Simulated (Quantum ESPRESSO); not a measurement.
# TiTeSe (P3m1): the Ti K absorption edge, part 2 of 4

Aim: the near-edge shape at the Ti K edge of TiTeSe (P3m1), and what the core hole does to it.

Quantum ESPRESSO 7.5; X-ray absorption near-edge structure, plane-wave PAW LDA, one-electron final states by a Lanczos continued fraction.

So far. Step 2 (Ground state of the crystal): The mesh shows no gap, so the system is treated as a metal and the core electron is put at the Fermi level (neutral cell). Step 3 (Spectrum without a core hole, Ti atom 3): Main maxima below 30 eV (height): 1.2 eV (0.26), 9.2 eV (1.87), 13.9 eV (1.35), 18.8 eV (1.60), 20.8 eV (1.34), 22.8 eV (1.45) and 24.7 eV (1.33). A K edge sees empty p states.

## (5) Reference energy of the supercell

Level of this step: plane-wave PAW DFT, LDA, scalar-relativistic, self-consistent field (Quantum ESPRESSO).

The photon energy needs a difference of total energies, so the cell and mesh of the coming hole run are first run without a hole.

scf.in

```
&control
   calculation='scf', prefix='x', pseudo_dir='../pp', outdir='tmp', tprnfor=.true.
/
&system
   ibrav=0, nat=9, ntyp=3, nbnd=29
   ecutwfc=40, ecutrho=310
   occupations='smearing', smearing='mv', degauss=0.015
/
&electrons
   conv_thr=9.0e-08, electron_maxstep=120
   mixing_beta=0.5
/
ATOMIC_SPECIES
Te 1.0 Te.lda-n-kjpaw.UPF
Se 1.0 Se.lda-n-kjpaw.UPF
Ti 1.0 Ti.lda-nx-kjpaw.UPF
CELL_PARAMETERS angstrom
  0.00000000 6.38282878 0.00000000
  -5.52769187 -3.19141439 0.00000000
  0.00000000 0.00000000 6.63475060
ATOMIC_POSITIONS crystal
Te   0.00000000 0.66666667 0.25166794
Te   0.33333333 0.33333333 0.25166794
Te   0.66666667 0.00000000 0.25166794
Se   0.33333333 0.00000000 0.76961768
Se   0.66666667 0.66666667 0.76961768
Se   0.00000000 0.33333333 0.76961768
Ti   0.00000000 0.00000000 0.97871539
Ti   0.33333333 0.66666667 0.97871539
Ti   0.66666667 0.33333333 0.97871539
K_POINTS automatic
5 5 4 0 0 0
```

Command:

```
> OMP_NUM_THREADS=1 mpirun --oversubscribe --bind-to none -np 4 pw.x -nk 4 -in scf.in > scf.out
```

The log of the run:

```text
     [... banner and references ...]
[banner, memory and clock lines left out]
Found identity + (  0.3333 -0.3333  0.0000) symmetry
     This is a supercell, fractional translations are disabled
     using ibrav=0 with symmetry is DISCOURAGED, use correct ibrav instead

     G-vector sticks info

     bravais-lattice index     =            0
     lattice parameter (alat)  =      12.0618  a.u.
     unit-cell volume          =    1579.7131 (a.u.)^3
[...]
atom    1 type  1   force =     0.00000031    0.00000018   -0.00598287
     atom    2 type  1   force =    -0.00000031    0.00000018   -0.00598287
     atom    3 type  1   force =     0.00000000   -0.00000035   -0.00598287
[...]
atom    8 type  3   force =     0.00000000    0.00000000   -0.00465332
     atom    9 type  3   force =    -0.00000000    0.00000000   -0.00465332

     Total force =     0.022621     Total SCF correction =     0.000100

     XML data file, charge density, pseudopotentials, collected wavefunctions
[key lines of the parts left out:]
!    total energy              =   -1854.70291729 Ry
the Fermi energy is     5.5646 ev
convergence has been achieved in  18 iterations
```

It took 68 s on 4 MPI ranks of Arm Neoverse V1, shared host; peak memory 0.27 GiB; 4.5 min of CPU time.

Reference energy: -821894.801 eV with the cores included.

## (6) The atom with a core hole

The frozen core must hold the hole, so the absorber gets a data set of its own.

Ti.lda-nx-kjpaw-1sch.ld1.in

```
&input
   title='Ti', zed=22., rel=1, iswitch=3, dft='PZ',
   config='1s1 2s2 2p6 3s2 3p6 4s2 4p0 3d3'
/
&inputp
   file_pseudopw='Ti.lda-nx-kjpaw-1sch.UPF', author='',
   lpaw=.true.,
   pseudotype=3,
   lloc=-1,
   rcloc=2.55,
   which_augfun='PSQ',
   rmatch_augfun_nc=.true.,
   nlcc=.true.,
   new_core_ps=.true.,
   rcore=1.3,
   tm=.true.,
   zval=5,
   lgipaw_reconstruction=.true., use_paw_as_gipaw=.true.
/
6
4S  1  0  2.00  0.00  2.00  2.75  0.0
4S  1  0  0.00  3.00  2.00  2.75  0.0
4P  2  1  0.00  0.00  2.00  2.75  0.0
4P  2  1  0.00  3.00  2.00  2.75  0.0
3D  3  2  3.00  0.00  1.20  2.30  0.0
3D  3  2  0.00  0.30  1.20  2.30  0.0
```

Command:

```
> ld1.x < Ti.lda-nx-kjpaw-1sch.ld1.in > Ti.lda-nx-kjpaw-1sch.ld1.out
```

The log of the run:

```text
     [... banner and references ...]
PAW data will be used for GIPAW calculation
     --------------------------- All-electron run ----------------------------

     Ti
     scalar relativistic calculation

     atomic number is 22.00
     dft =PZ   lsd =0 sic =0 latt =0  beta=0.20 tr2=1.0E-14
     Exchange-correlation= PZ
                           (   1   1   0   0   0   0   0)
     mesh =1177 r(mesh) = 100.37945 a.u. xmin = -7.00 dx = 0.01250
     1 Ry =  13.60569312 eV, c = 137.03599908

     n l     nl                  e(Ry)          e(Ha)          e(eV)
     1 0     1S 1( 1.00)      -374.7178      -187.3589     -5098.2948
     2 0     2S 1( 2.00)       -42.9237       -21.4619      -584.0067
     2 1     2P 1( 6.00)       -36.8948       -18.4474      -501.9799
[...]
final scf error:  6.8E-15 reached in  33 iterations

     Etot =   -1338.010109 Ry,    -669.005054 Ha,  -18204.554937 eV

     Ekin =    1346.381453 Ry,     673.190727 Ha,   18318.452881 eV
     Encl =   -3262.443540 Ry,   -1631.221770 Ha,  -44387.805635 eV
     Eh   =     646.983832 Ry,     323.491916 Ha,    8802.663471 eV
     Exc  =     -68.931854 Ry,     -34.465927 Ha,    -937.865654 eV

     normalization and overlap integrals

     s(1S/1S) =  1.000000  <r> =   0.0688  <r2> =    0.0063  r(max) =   0.0455
     s(1S/2S) = -0.002286
     s(1S/3S) = -0.000832
     s(1S/4S) = -0.000225
     s(2S/2S) =  1.000000  <r> =   0.3148  <r2> =    0.1171  r(max) =   0.2616
[...]
s(2P/2P) =  1.000000  <r> =   0.2756  <r2> =    0.0935  r(max) =   0.2089
     s(2P/3P) = -0.000380
     s(2P/4P) = -0.000075
     s(3S/3S) =  1.000000  <r> =   0.9657  <r2> =    1.0774  r(max) =   0.8365
[...]
Ekin =    1346.381453 Ry,     673.190727 Ha,   18318.452881 eV
     Encl =   -3262.443540 Ry,   -1631.221770 Ha,  -44387.805635 eV
     Eh   =     646.983832 Ry,     323.491916 Ha,    8802.663471 eV
     Exc  =     -68.931854 Ry,     -34.465927 Ha,    -937.865654 eV

     normalization and overlap integrals

[...]
s(2S/4S) = -0.000126
     s(2P/2P) =  1.000000  <r> =   0.2756  <r2> =    0.0935  r(max) =   0.2089
     s(2P/3P) = -0.000380
     s(2P/4P) = -0.000075
     s(3S/3S) =  1.000000  <r> =   0.9657  <r2> =    1.0774  r(max) =   0.8365
     s(3S/4S) = -0.000071
     s(3P/3P) =  1.000000  <r> =   1.0196  <r2> =    1.2276  r(max) =   0.8470
     s(3P/4P) = -0.000044
     s(4S/4S) =  1.000000  <r> =   3.3753  <r2> =   13.1721  r(max) =   2.7772
     s(4P/4P) =  1.000000  <r> =   4.6040  <r2> =   25.0284  r(max) =   3.6563
     s(3D/3D) =  1.000000  <r> =   1.4254  <r2> =    2.7477  r(max) =   0.8794

     ------------------------ End of All-electron run ------------------------

     ---------------------- Testing the pseudopotential ----------------------

     Ti
     scalar relativistic calculation

     atomic number is 22.00   valence charge is  5.00
     dft = SLA  PZ   NOGX NOGC   lsd =0 sic =0 latt =0  beta=0.20 tr2=1.0E-14
     mesh =1177 r(mesh) = 100.37945 xmin = -7.00 dx = 0.01250

     n l     nl             e AE (Ry)        e PS (Ry)    De AE-PS (Ry)
[...]
2 1     4P   1( 0.00)       -0.11621       -0.11621       -0.00000
     3 2     3D   1( 3.00)       -0.41875       -0.41875        0.00000

     eps = 3.2E-18  iter =  4

     Etot =   -1338.010109 Ry,    -669.005054 Ha,  -18204.554937 eV
     Etotps =   -75.760071 Ry,     -37.880035 Ha,   -1030.768272 eV

     Ekin =      31.303198 Ry,      15.651599 Ha,     425.901701 eV
     Encl =     -49.203353 Ry,     -24.601676 Ha,    -669.445716 eV
     Ehrt =      11.071937 Ry,       5.535969 Ha,     150.641378 eV
     Ecxc =     -68.931853 Ry,     -34.465926 Ha,    -937.865634 eV
     (Ecc =     -16.136390 Ry,      -8.068195 Ha,    -219.546775 eV)

     ---------------------- End of pseudopotential test ----------------------
```

Run time: 0.81 s. Hardware: 1 MPI rank; peak memory 0.12 GiB.

Removing the core electron and adding it to the valence shell costs the free atom 4972.0 eV.

## (7) Supercell with XCH, Ti atom 3

The holes are 6.4 Å apart. The excited electron is kept in the cell, where it fills the lowest empty states and screens the hole.

Changes to scf.in since step 5:

```diff
@@ -4,3 +4,3 @@
 &system
-   ibrav=0, nat=9, ntyp=3, nbnd=29
+   ibrav=0, nat=9, ntyp=4, nbnd=30
    ecutwfc=40, ecutrho=310
@@ -15,2 +15,3 @@
 Se 1.0 Se.lda-n-kjpaw.UPF
+Ti0 1.0 Ti.lda-nx-kjpaw-1sch.UPF
 Ti 1.0 Ti.lda-nx-kjpaw.UPF
@@ -27,3 +28,3 @@
 Se   0.00000000 0.33333333 0.76961768
-Ti   0.00000000 0.00000000 0.97871539
+Ti0  0.00000000 0.00000000 0.97871539
 Ti   0.33333333 0.66666667 0.97871539
```

Command:

```
> OMP_NUM_THREADS=1 mpirun --oversubscribe --bind-to none -np 4 pw.x -nk 4 -in scf.in > scf.out
```

The log of the run:

```text
     [... banner and references ...]
[banner, memory and clock lines left out]
using ibrav=0 with symmetry is DISCOURAGED, use correct ibrav instead

     G-vector sticks info

     bravais-lattice index     =            0
     lattice parameter (alat)  =      12.0618  a.u.
     unit-cell volume          =    1579.7131 (a.u.)^3
     number of atoms/cell      =            9
     number of atomic types    =            4
     number of electrons       =        49.00
     number of Kohn-Sham states=           30
     kinetic-energy cutoff     =      40.0000  Ry
     charge density cutoff     =     310.0000  Ry
     scf convergence threshold =      9.0E-08
     mixing beta               =       0.5000
     number of iterations used =            8  plain     mixing
     Exchange-correlation= SLA  PZ   NOGX NOGC
                           (   1   1   0   0   0   0   0)

     celldm(1)=  12.061798  celldm(2)=   0.000000  celldm(3)=   0.000000
     celldm(4)=   0.000000  celldm(5)=   0.000000  celldm(6)=   0.000000

     crystal axes: (cart. coord. in units of alat)
               a(1) = (   0.000000   1.000000   0.000000 )
               a(2) = (  -0.866025  -0.500000   0.000000 )
               a(3) = (   0.000000   0.000000   1.039469 )

     reciprocal axes: (cart. coord. in units 2 pi/alat)
               b(1) = ( -0.577350  1.000000  0.000000 )
               b(2) = ( -1.154701  0.000000  0.000000 )
               b(3) = (  0.000000 -0.000000  0.962030 )

     PseudoPot. #1 for Te:     Pseudo is Projector augmented-wave + core cor, Zval =  6.0

     PseudoPot. #2 for Se:     Pseudo is Projector augmented-wave + core cor, Zval =  6.0

[...]
total energy              =   -1847.16129355 Ry
     estimated scf accuracy    <       0.00000011 Ry

     iteration # 20     ecut=    40.00 Ry     beta= 0.50
     Davidson diagonalization with overlap
     ethr =  2.17E-10,  avg # of iterations =  9.6

     End of self-consistent calculation

          k = 0.0000 0.0000 0.0000 (  6757 PWs)   bands (ev):

    -7.8814  -6.8953  -6.8953  -6.0470  -4.7035  -4.7035   0.6031   1.4344
     1.4373   1.6371   1.6371   1.8694   1.8694   2.9771   3.0047   3.0445
     3.0445   3.2275   3.2275   3.4126   3.4126   5.0379   5.6331   5.6331
     5.8830   6.4077   6.4077   6.4438   6.5144   6.5145

     [... bands of 16 further k-points ...]

     the Fermi energy is     5.5952 ev

!    total energy              =   -1847.16129366 Ry
     total all-electron energy =    -60042.742699 Ry
     estimated scf accuracy    <       0.00000007 Ry
     smearing contrib. (-TS)   =      -0.00412195 Ry
     internal energy E=F+TS    =   -1847.15717171 Ry

     The total energy is F=E-TS. E is the sum of the following terms:
     one-electron contribution =      21.73070067 Ry
     hartree contribution      =      18.55493773 Ry
     xc contribution           =    -131.63200425 Ry
     ewald contribution        =    -128.24814119 Ry
     one-center paw contrib.   =   -1627.56266468 Ry

     convergence has been achieved in  20 iterations

     Forces acting on atoms (cartesian axes, Ry/au):

     atom    1 type  1   force =    -0.00725587   -0.00418918   -0.01209496
     atom    2 type  1   force =     0.00725587   -0.00418918   -0.01209496
     atom    3 type  1   force =    -0.00000000    0.00837836   -0.01209496
[...]
atom    8 type  4   force =     0.00000000    0.00000000   -0.00194386
     atom    9 type  4   force =    -0.00000000    0.00000000   -0.00194386

     Total force =     0.039588     Total SCF correction =     0.000245

     XML data file, charge density, pseudopotentials, collected wavefunctions
```

Elapsed: 77 s, on 4 MPI ranks; peak memory 0.27 GiB; 5.1 min of CPU time.

Energy with the hole: -816923.131 eV, cores included.

(Part 2 of 4 ends here.)

[Banner, clock and machine lines of the logs are left out without a mark of their own.]

[Logs are printed without paths, hosts, clocks, repeated set-up lines and the standing remarks that a program may print on its own settings, such as how far it seeks lower states.]

[Hosts, paths, dates, database ids (printed as entryN), source tags and the programs' standing remarks are cut or masked in the printed files.]

[Lists of maxima count a maximum above −3 eV only where it reaches 4 % of the highest in the window and stands out from its surroundings by 2 % of it (1.5 % where it reaches 55 %); shoulders and weaker maxima are passed over, and of the rest the first, up to two pre-edge ones and the few strongest are named.]
